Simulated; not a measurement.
# NaScSe2 (I-III-VI2 or I-V-VI2 ordering, started on the rocksalt lattice) (I4_1/amd): converging the G0W0 gap

Aim: see how the G0W0 gap of NaScSe2 (I-III-VI2 or I-V-VI2 ordering, started on the rocksalt lattice) (I4_1/amd) on PBE moves with empty bands and screening cutoff, and what each rung costs.

Program: an electronic-structure code. Level of theory: G0W0 on PBE, plane waves, PAW. Results are calculated unless marked as measured.

The structure was built from a prototype and need not be the compound's stable phase.

## (1) Set-up

It takes space group I4_1/amd (No. 141, tetragonal). The conventional cell has a = 5.618 Å, b = 5.618 Å, c = 11.613 Å, α = 90.00°, β = 90.00°, γ = 90.00°. Nearest to Na lie 6 Se at 2.82 to 3.13 Å. Se has 3 Sc at 2.68 to 2.82 Å and 3 Na at 2.82 to 3.13 Å nearest. Nearest to Sc lie 6 Se at 2.68 to 2.82 Å. It derives from Na1Sc1Se2. Farther neighbours and most contacts between anions are not listed.

The structure was relaxed with PBE. The runs that relaxed it are not among those shown. The default PAW set here is soft_2. Its files were made with PBE.

## (2) 138 empty bands, screening to 48 eV

G0W0 replaces the xc potential by the self-energy, built once from these orbitals. Only a window of levels is corrected, while the sums run over the empty bands that the input names.

File input.yaml:

```yaml
crystal:
  lattice:
    - [-2.8089257967, 2.8089257967, 5.8067233058]
    - [2.8089257967, -2.8089257967, 5.8067233058]
    - [2.8089257967, 2.8089257967, -5.8067233058]
  atoms:
    - { symbol: Na, position: [0.75, 0.25, 0.5] }
    - { symbol: Se, position: [0.4804907752, -0.0195092248, 0.5] }
    - { symbol: Na, position: [0.0, 0.0, 0.0] }
    - { symbol: Se, position: [0.7304907752, 0.7304907752, 0.0] }
    - { symbol: Sc, position: [0.25, 0.75, 0.5] }
    - { symbol: Se, position: [0.0195092248, 0.5195092248, 0.5] }
    - { symbol: Sc, position: [0.5, 0.5, 0.0] }
    - { symbol: Se, position: [0.2695092248, 0.2695092248, 0.0] }
kpoints:
  mp_grid: { grid: [4, 4, 4] }
hamiltonian:
  xc: pbe
scf:
  occupations: { method: fixed }
gw:
  n_empty_bands: 138
  ecut_chi: 48
  qp_bands: [v2, c2]
  qp_kpoints: band_edges
  screening: { model: contour_deformation }
```

Run with:

```bash
dft run input.yaml --threads 4 --pin off --max-ram 17510MiB --backend cpu --events-out ev --progress --plain --runs-dir out
```

Numbers of over 12 decimals in the logs are rounded to 6 here.

The log of the run:

```text
Engine: dft, aarch64-unknown-linux-gnu
Pseudopotentials: kind: paw
Pseudopotential: Na, paw, valence charge 9, recommended cutoff 420 eV (normal), Na.paw
Pseudopotential: Se, paw, valence charge 16, recommended cutoff 420 eV (normal), Se.paw
Pseudopotential: Sc, paw, valence charge 11, recommended cutoff 420 eV (normal), Sc.paw
Functional definition: PBE
  parameter kappa = 0.804
  parameter beta = 0.066725
  exchange = pbe_x(kappa = kappa, mu = beta*pi^2/3)
  correlation = pbe_c(beta = beta)
Crystal: 8 atoms, lattice volume = 183.262 Å³
Basis set: ecut = 420 eV, 3579 PW (Γ)
Bands: 63, of which v1, the nominal top of the filled ones, is band 52 counted from 1 (51 counted from 0)
Symmetry: 16 space group operations
Space group: I41/amd (ITA 141), of the structure as read, at distance tolerance 5.7e-5 Å
k-points: 13 of 64
Non-local potential: Na, projectors of the file, l = 0: 3, l = 1: 2, l = 2: 1
Non-local potential: Se, projectors of the file, l = 0: 2, l = 1: 2, l = 2: 3, l = 3: 1
Non-local potential: Sc, projectors of the file, l = 0: 3, l = 1: 2, l = 2: 3, l = 3: 1
PAW form: soft (Blöchl's): semilocal exchange-correlation on the pseudo side does not see the compensation charge
PAW one-centre angular grid: Na, 110 points (default); XC on 64 Gauss nodes
PAW one-centre angular grid: Se, 590 points (default); XC on 64 Gauss nodes
PAW one-centre angular grid: Sc, 590 points (default); XC on 64 Gauss nodes
Initial density: superposition of atomic densities (neutral atoms: chi_scale 0, normalization atom), corrected by the library's trained network
Initial wavefunctions: pseudopotential atomic-orbital guess
Functional: x = pbe(κ = 0.804, μ = 0.219515), c = pbe(β = 0.066725)
SCF iter   1: F=—  HF=-29132.813334 eV  |F-HF|=—  |Δ(HF+E_count)|=         —  Δρ=1.15e-3  dr2=1.94e-3  ethr=1.77e-3  ⟨swp⟩=4.2  Hψ=2596  notcnv=0  defer=60
preconditioner: auto → Resta (q_TF=auto, 2.482 Å⁻¹)  ε∞=5.4  [insulator: Δε(μ)=1.159 eV  Ē_g=7.359 eV  n_scr=36 (ndim 8)  ℏωp=15.5 eV  f_vac=0.018  ε∞_Penn≈5.4]
SCF iter   2: F=—  HF=-29132.812668 eV  |F-HF|=—  |Δ(HF+E_count)|=   6.67e-4  Δρ=5.94e-4  dr2=3.55e-4  ethr=1.86e-6  ⟨swp⟩=2.0  Hψ=1651  notcnv=0  defer=117
SCF iter   3: F=—  HF=-29132.812882 eV  |F-HF|=—  |Δ(HF+E_count)|=   2.14e-4  Δρ=3.10e-4  dr2=1.06e-4  ethr=3.41e-7  ⟨swp⟩=2.0  Hψ=1389  notcnv=0  defer=60
SCF iter   4: F=—  HF=-29132.812992 eV  |F-HF|=—  |Δ(HF+E_count)|=   1.10e-4  Δρ=5.48e-5  dr2=6.40e-6  ethr=1.02e-7  ⟨swp⟩=2.0  Hψ=973  notcnv=0  defer=55
SCF iter   5: F=—  HF=-29132.812997 eV  |F-HF|=—  |Δ(HF+E_count)|=   4.81e-6  Δρ=1.92e-5  dr2=9.47e-7  ethr=6.15e-9  ⟨swp⟩=2.0  Hψ=1129  notcnv=0  defer=54
SCF iter   6: F=-29132.812997 eV  HF=-29132.812997 eV  |F-HF|=6.19e-8  |Δ(HF+E_count)|=   4.56e-7  Δρ=5.02e-6  dr2=4.57e-8  ethr=9.62e-11  ⟨swp⟩=7.5  Hψ=3242  notcnv=0
SCF 1 converged in 6 iterations: F = -29132.812997 eV  dr2 = 4.57e-8
  greatest PAW one-centre occupation: 1.000 electrons in one spin orbital (limit 2), on the Se atom at site 5 (counted from 0), in its partial waves of l = 2
NSCF: frozen V_eff on 13 k-points
G₀W₀ screening: q 1/13
[... further progress lines ...]
NSCF: frozen V_eff on 1 k-points
NSCF: frozen V_eff on 1 k-points
SCF converged after 6 iterations
Free energy (F): -29132.812997 eV
Harris-Foulkes:  -29132.812997 eV  (|F-HF|=6.19e-8)
Internal energy: -29132.812997 eV  (E = F + TS)
E sigma→0 (E₀):  -29132.812997 eV
Fermi energy:    7.054951 eV
--- Per-component energies (eV) ---
  E_band       = -2267.415272
  E_kinetic    = 1242.042662
  E_local      = -13884.441469  (includes V_loc(G=0)·N_el)
  E_nonlocal   = -1995.204539
  E_hartree    = 6278.504913
  E_xc         = -709.012439
  E_vxc        = -758.547469  (∫ρ·V_xc dr)
  E_paw        = -10078.152098  (= ΣΔE_a)
  E_vpaw       = 571.708796  (= ΣTr[D̂ρ^β])
  E_aug_tail   = -0.002417  (compensation charges beyond the density's cutoff)
  E_ewald      = -9986.547610
  E_smearing   = -0.000000  (= −TS)
  E_closure    = 0.000000  (closes the sum)
  Σ components = -29132.812997   (vs F -29132.812997, Δ=0.00e0)
--- Band table (eV; the first three rows and the last of 13) ---
  k-point 0: bands = [... 48 lower, 6.0834, 7.0377, 7.0377, 7.0550, 8.1972, 9.0056, 9.0175, 9.0175, ... 7 higher]
  k-point 1: bands = [... 48 lower, 5.5328, 6.2154, 6.4627, 6.5514, 8.9584, 9.1853, 9.1965, 9.3060, ... 7 higher]
  k-point 2: bands = [... 48 lower, 5.5667, 5.5667, 6.7942, 6.7942, 9.3529, 9.3529, 9.6957, 9.6957, ... 7 higher]
  k-point 12: bands = [... 48 lower, 5.8510, 5.8510, 6.4065, 6.4065, 8.5842, 8.5842, 8.8742, 8.8742, ... 7 higher]
--- G₀W₀: contour deformation, 7 samples at zero and on the imaginary axis and 2 off it, 64 q-points, 138 empty bands' worth ---
  eigenvalues of the whole cell's RPA ε∞ on this k-mesh (on a slab, of 1 + 4πα/V) = 7.3992, 8.3460, 8.3460; static W/v taken at q = 0 is 0.124063
  gw.qp_kpoints: band_edges: 9 of 13 stored k-points solved, in 1 pass; an edge of the gap read off the rows below is read off those points alone
    valence top: of the k-points left out ik 1 came nearest to being solved in a further pass, in band 52 (counted from 1, as in the quasiparticle table): it holds the edge there only if its correction is more favourable than any solved in that band by at least 0.500 eV; those differ by 0.102 eV
    conduction bottom: of the k-points left out ik 10 came nearest to being solved in a further pass, in band 53 (counted from 1, as in the quasiparticle table): it holds the edge there only if its correction is more favourable than any solved in that band by at least 0.502 eV; those differ by 0.284 eV
    ik  band        ε_KS         Σx   Σc(E_QP)       V_xc       Z   E_QP_lin       E_QP  E_QP is
     0    51      7.0377   -17.3246     1.9976   -15.1975  0.7545     6.9080     6.9083  root
     0    52      7.0550   -17.5131     2.0811   -15.2913  0.7549     6.9139     6.9142  root
     0    53      8.1972    -8.6163    -5.2083   -14.8994  0.7179     9.3064     9.2720  root
     0    54      9.0056    -9.6414    -6.3957   -17.3425  0.6796    10.3867    10.3111  root
     2    51      6.7942   -17.1086     2.3806   -14.5154  0.7397     6.5806     6.5816  root
     2    52      6.7942   -17.1086     2.3806   -14.5154  0.7397     6.5806     6.5816  root
     2    53      9.3529   -10.0543    -6.7161   -18.1295  0.6693    10.8069    10.7119  root
     2    54      9.3529   -10.0543    -6.7161   -18.1295  0.6693    10.8069    10.7119  root
     3    51      6.6385   -16.8777     1.9601   -14.7674  0.7483     6.4878     6.4883  root
     3    52      6.7885   -17.2204     2.1312   -14.9191  0.7494     6.6178     6.6184  root
     3    53      8.8150    -9.5864    -5.6778   -16.4406  0.6964    10.0436     9.9914  root
     3    54      8.9493    -9.6852    -5.8152   -16.7256  0.6933    10.2334    10.1745  root
     5    51      6.1026   -16.6865     2.2084   -14.2217  0.7443     5.8445     5.8461  root
     5    52      6.5454   -17.0733     2.3200   -14.5136  0.7445     6.3044     6.3058  root
     5    53      8.8699    -9.6307    -5.7461   -16.5932  0.6961    10.1424    10.0864  root
     5    54      9.1957    -9.8785    -6.4053   -17.5772  0.6766    10.5678    10.4890  root
     7    51      6.7281   -17.0568     2.3031   -14.5755  0.7370     6.5492     6.5499  root
     7    52      6.7281   -17.0568     2.3031   -14.5755  0.7370     6.5492     6.5499  root
     7    53      9.4439   -10.1888    -6.2540   -17.7379  0.6773    10.8217    10.7391  root
     7    54      9.4439   -10.1888    -6.2540   -17.7379  0.6773    10.8217    10.7391  root
     8    51      6.6954   -16.9050     1.9266   -14.8408  0.7491     6.5574     6.5578  root
     8    52      6.6954   -16.9050     1.9266   -14.8408  0.7491     6.5574     6.5578  root
     8    53      8.3071    -8.7225    -5.3515   -15.1799  0.7136     9.4517     9.4130  root
     8    54      8.8785    -9.4394    -6.1864   -16.8964  0.6867    10.2156    10.1491  root
[...]
11    51      6.4417   -16.9548     2.3602   -14.3653  0.7361     6.2111     6.2124  root
    11    52      6.4417   -16.9548     2.3602   -14.3653  0.7361     6.2111     6.2124  root
    11    53      8.8534    -9.6849    -5.6253   -16.5237  0.7001    10.1205    10.0669  root
    11    54      8.8534    -9.6849    -5.6253   -16.5237  0.7001    10.1205    10.0669  root
    12    51      6.4065   -16.9256     2.2496   -14.4486  0.7400     6.1779     6.1792  root
    12    52      6.4065   -16.9256     2.2496   -14.4486  0.7400     6.1779     6.1792  root
    12    53      8.5842    -9.0327    -5.7359   -15.9554  0.7015     9.8205     9.7710  root
    12    54      8.5842    -9.0327    -5.7359   -15.9554  0.7015     9.8205     9.7710  root
```

Wall time 1.9 min (4 threads of Arm Neoverse V1, shared host); peak memory 0.89 GiB.

Numbers from this step:

```yaml
bands_summed: 190
rpa_eps_infinity_on_this_mesh_eigenvalues: 7.399, 8.346, 8.346
plane_waves_in_the_screening_matrix: 131
q_points_in_the_mesh: 64
g0w0_gap_on_the_mesh: 2.358 eV
k_of_the_valence_top: 0, 0, 0
k_of_the_conduction_bottom: 0, 0, 0
starting_gap_on_the_mesh: 1.142 eV
z_at_the_valence_top: 0.7549
z_at_the_conduction_bottom: 0.7179
least_direct_g0w0_gap_on_the_computed_points: 2.358 eV
```

The gap on the mesh goes from 1.14 eV to 2.36 eV, a correction of +1.22 eV. Between the two edge states, bare exchange in place of the xc potential would open the gap by 8.50 eV, and correlation takes back 7.29 eV.

## (3) 547 empty bands, screening to 120 eV

Bands and screening cutoff are moved together, since each hides the error of the other.

input.yaml, as its differences from that of step 2:

```diff
@@ -21,4 +21,4 @@
 gw:
-  n_empty_bands: 138
-  ecut_chi: 48
+  n_empty_bands: 547
+  ecut_chi: 120.0
   qp_bands: [v2, c2]
```

The log of the run:

```text
[...]
Crystal: 8 atoms, lattice volume = 183.262 Å³
Basis set: ecut = 420 eV, 3579 PW (Γ)
Bands: 63, of which v1, the nominal top of the filled ones, is band 52 counted from 1 (51 counted from 0)
[... 1 set-up line as in the run before ...]
[...]
k-points: 13 of 64
[...]
SCF iter   1: F=—  HF=-29132.813334 eV  |F-HF|=—  |Δ(HF+E_count)|=         —  Δρ=1.15e-3  dr2=1.94e-3  ethr=1.77e-3  ⟨swp⟩=4.2  Hψ=2596  notcnv=0  defer=60
[...]
SCF iter   6: F=-29132.812997 eV  HF=-29132.812997 eV  |F-HF|=6.19e-8  |Δ(HF+E_count)|=   4.56e-7  Δρ=5.02e-6  dr2=4.57e-8  ethr=9.62e-11  ⟨swp⟩=7.5  Hψ=3242  notcnv=0
SCF 1 converged in 6 iterations: F = -29132.812997 eV  dr2 = 4.57e-8
[...]
NSCF: frozen V_eff on 13 k-points
G₀W₀ screening: q 1/13
[... further progress lines ...]
[...]
SCF converged after 6 iterations
Free energy (F): -29132.812997 eV
[...]
Internal energy: -29132.812997 eV  (E = F + TS)
E sigma→0 (E₀):  -29132.812997 eV
Fermi energy:    7.054951 eV
[...]
--- Band table (eV; the first three rows and the last of 13) ---
  k-point 0: bands = [... 48 lower, 6.0834, 7.0377, 7.0377, 7.0550, 8.1972, 9.0056, 9.0175, 9.0175, ... 7 higher]
  k-point 1: bands = [... 48 lower, 5.5328, 6.2154, 6.4627, 6.5514, 8.9584, 9.1853, 9.1965, 9.3060, ... 7 higher]
  k-point 2: bands = [... 48 lower, 5.5667, 5.5667, 6.7942, 6.7942, 9.3529, 9.3529, 9.6957, 9.6957, ... 7 higher]
  k-point 12: bands = [... 48 lower, 5.8510, 5.8510, 6.4065, 6.4065, 8.5842, 8.5842, 8.8742, 8.8742, ... 7 higher]
[...]
bands read: the sum over 599 bands ends inside a degenerate multiplet in 4 slots, whose members it reads at an even weight; the widest, k=2: bands 599 to 600 (counted from 1) at 1/2 each
[...]
0    51      7.0377   -17.3246     1.4910   -15.1975  0.7475     6.3934     6.4018  root
     0    52      7.0550   -17.5131     1.5705   -15.2913  0.7481     6.3947     6.4037  root
     0    53      8.1972    -8.6163    -5.5537   -14.8994  0.7138     8.9413     8.9266  root
     0    54      9.0056    -9.6414    -6.7874   -17.3425  0.6741     9.9541     9.9194  root
     2    51      6.7942   -17.1086     1.9133   -14.5154  0.7332     6.1020     6.1144  root
     2    52      6.7942   -17.1086     1.9133   -14.5154  0.7332     6.1020     6.1144  root
     2    53      9.3529   -10.0543    -7.1309   -18.1295  0.6633    10.3387    10.2972  root
     2    54      9.3529   -10.0543    -7.1309   -18.1295  0.6633    10.3387    10.2972  root
[...]
12    51      6.4065   -16.9256     1.8091   -14.4486  0.7337     5.7265     5.7387  root
    12    52      6.4065   -16.9256     1.8091   -14.4486  0.7337     5.7265     5.7387  root
    12    53      8.5842    -9.0327    -6.1042   -15.9554  0.6968     9.4247     9.4026  root
    12    54      8.5842    -9.0327    -6.1042   -15.9554  0.6968     9.4247     9.4026  root
```

Wall time 17 min (4 threads); peak memory 2.9 GiB; 64 min of CPU time.

Numbers from this step:

```
bands summed                                 : 599
RPA ε∞ on this mesh (eigenvalues)            : 7.269, 8.191, 8.191
plane waves in the screening matrix          : 543
q-points in the mesh                         : 64
G0W0 gap on the mesh                         : 2.523 eV
k of the valence top                         : 0, 0, 0
k of the conduction bottom                   : 0, 0, 0
starting gap on the mesh                     : 1.142 eV
Z at the valence top                         : 0.7481
Z at the conduction bottom                   : 0.7138
least direct G0W0 gap on the computed points : 2.523 eV
```

Against the run with 4×4×4 mesh, 138 empty bands, screening to 48 eV, the gap moves by +0.17 eV.

## (4) The runs together

Times are wall times on 4 threads of Arm Neoverse V1, shared host. The host was busy with other work, so they are no guide to cost.

| mesh | files | frequency | bands summed | cutoff (eV) | start (eV) | G0W0 (eV) | time | host memory (GiB) |
| --- | --- | --- | --- | --- | --- | --- | --- | --- |
| 4×4×4 | default PAW | contour deformation | 190 | 48 | 1.142 | 2.358 | 1.9 min | 0.89 |
| 4×4×4 | default PAW | contour deformation | 599 | 120 | 1.142 | 2.523 | 17 min | 2.9 |

How the two edges are built up, in eV (the quasiparticle level is the starting level plus Σx plus Σc less Vxc):

| run | edge | start | Σx | Σc | Vxc | Z | QP |
| --- | --- | --- | --- | --- | --- | --- | --- |
| 190 bands | valence top | 7.05 | -17.51 | 2.08 | -15.29 | 0.75 | 6.91 |
| 190 bands | conduction bottom | 8.20 | -8.62 | -5.21 | -14.90 | 0.72 | 9.27 |
| 599 bands | valence top | 7.05 | -17.51 | 1.57 | -15.29 | 0.75 | 6.40 |
| 599 bands | conduction bottom | 8.20 | -8.62 | -5.55 | -14.90 | 0.71 | 8.93 |

## (5) Summary of results

```yaml
190_bands_48_ev: 2.358 eV
599_bands_120_ev: 2.523 eV
estimated_limit_in_bands_and_cutoff: 2.60 eV
mesh_and_start: 4×4×4, PBE
```

In words: A line in one over the bands through the two rungs gives 2.60 eV, +0.08 eV from the top rung; with two points alone it is an unchecked estimate. The rungs stand 0.24 eV (190 bands) and 0.08 eV (599 bands) from it. From 190 to 599 bands the gap moves by +0.17 eV while the time grows 8.9-fold. Σc changes by −0.51 eV at the valence top and −0.35 eV at the conduction bottom, so the levels themselves move more than the gap between them. The many-body steps are scalar-relativistic: spin-orbit coupling is not in them.

[Paths, hosts, dates, memory and timing lines, banners, echoed tables and standing remarks are left out of the program output.]

[Logs are printed without paths, hosts, clocks, repeated set-up lines and the standing remarks that a program may print on its own settings, such as how far it seeks lower states.]

[Runs of the session that timed out or met a known fault of the program may be left out.]

[Cells called generated may have been cut or substituted from an entry of the Crystallography Open Database or the Materials Project.]

[Hosts, paths, dates, database ids (printed as entryN), source tags and the programs' standing remarks are cut or masked in the printed files.]
